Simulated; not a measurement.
## Li3SeF (model cell, started as antiperovskite): vibrational entropy S against temperature, fitted and tested on a withheld row

System: Li3SeF (model cell, started as antiperovskite), 1 Se, 1 F and 3 Li in the cell, space group Pm-3m. Cell as run: a = 3.996, b = 3.996, c = 3.996 Å, angles 90.0, 90.0, 90.0°, 5 atoms. From the study “Li3SeF (model cell, started as antiperovskite): phonons and vibrational spectra”.

Method: DFT PBE, scalar-relativistic, plane waves, PAW; PAW set soft_1. Settings shared by all rows: cutoff 420 eV, 12×12×12 k-mesh, 4×4×4 q-mesh, fixed occupations, PAW set soft 1. Without the field, the optical modes at Γ span 149 to 398 cm⁻¹. With the macroscopic field of the longitudinal modes the top of the zone-centre spectrum lies at 452 cm⁻¹, against 398 cm⁻¹ without it. The starting cell was built on a prototype and not taken from a measurement, so the phase need not exist. These are harmonic frequencies at zero temperature: anharmonic shifts, linewidths and thermal expansion are left out.

Harmonic thermodynamic functions per atom, from the density of states. Interpolated from a 4×4×4 q mesh.

Computed values, one withheld:

```tsv
temperature (K)	vibrational entropy S (J/mol-atom/K)
0	0.00
50	1.91
100	7.32
200	18.12
300	26.51
400	33.01
500	38.25
600	?
700	46.35
800	49.61
900	52.50
1000	55.09
```

Choose a law, fit it, and give the withheld vibrational entropy S (temperature = 600 K).

**Law.** At high temperature the harmonic entropy is S = 3R [ln(T/θ₀) + 1] + b/T², with kθ₀ the geometric mean of ħω, so S − 3R ln T is a straight line in 1/T² (3R = 24.943 J/(mol K), T in K). Only rows from 300 K up are used. In symbols, S − 3R ln T = c0 + c1 (10⁴/T²), with vibrational entropy S in J/mol-atom/K.

**Fit.** Least squares on 7 rows: the means are 0.0388556 for 10⁴/T² and -116.791 for S − 3R ln T; the sums about the means are Sxx = 0.00819644 and Sxy = 0.117808. So c1 = Sxy/Sxx = 14.373 and c0 = -116.791 − c1 × 0.0388556 = -117.349.

```tsv
temperature (K)	10⁴/T²	S − 3R ln T	computed	fit	computed − fit
300	0.11111	-115.7617	26.51	26.520	-0.010
400	0.0625	-116.4375	33.01	32.997	0.013
500	0.04	-116.7635	38.25	38.239	0.011
700	0.020408	-117.0562	46.35	46.351	-0.001
800	0.015625	-117.1269	49.61	49.613	-0.003
900	0.012346	-117.1749	52.50	52.503	-0.003
1000	0.01	-117.2129	55.09	55.098	-0.008
```

The intercept is 3R (1 − ln θ₀), so θ₀ = exp(1 − c0/3R) = 300 K, or 209 cm⁻¹.

**Prediction.** At temperature = 600 K, 10⁴/T² = 0.027778, the fit gives S − 3R ln T = -116.9497, so the law predicts 42.611 J/mol-atom/K. The computed value is 42.62 J/mol-atom/K, 0.009 above the prediction (under 0.1 % of it). The row lies between fitted rows, so this is an interpolation.

The run (DFPT phonons, PBE, Li3SeF, 5 atoms, k-mesh 12×12×12, cutoff 420 eV, q-mesh 4×4×4) took 14 min on 8 threads of Arm Neoverse V1, shared host.

[Logs are printed without paths, hosts, clocks, repeated set-up lines and the standing remarks that a program may print on its own settings, such as how far it seeks lower states.]

[Hosts, paths, dates, database ids (printed as entryN), source tags and the programs' standing remarks are cut or masked in the printed files.]
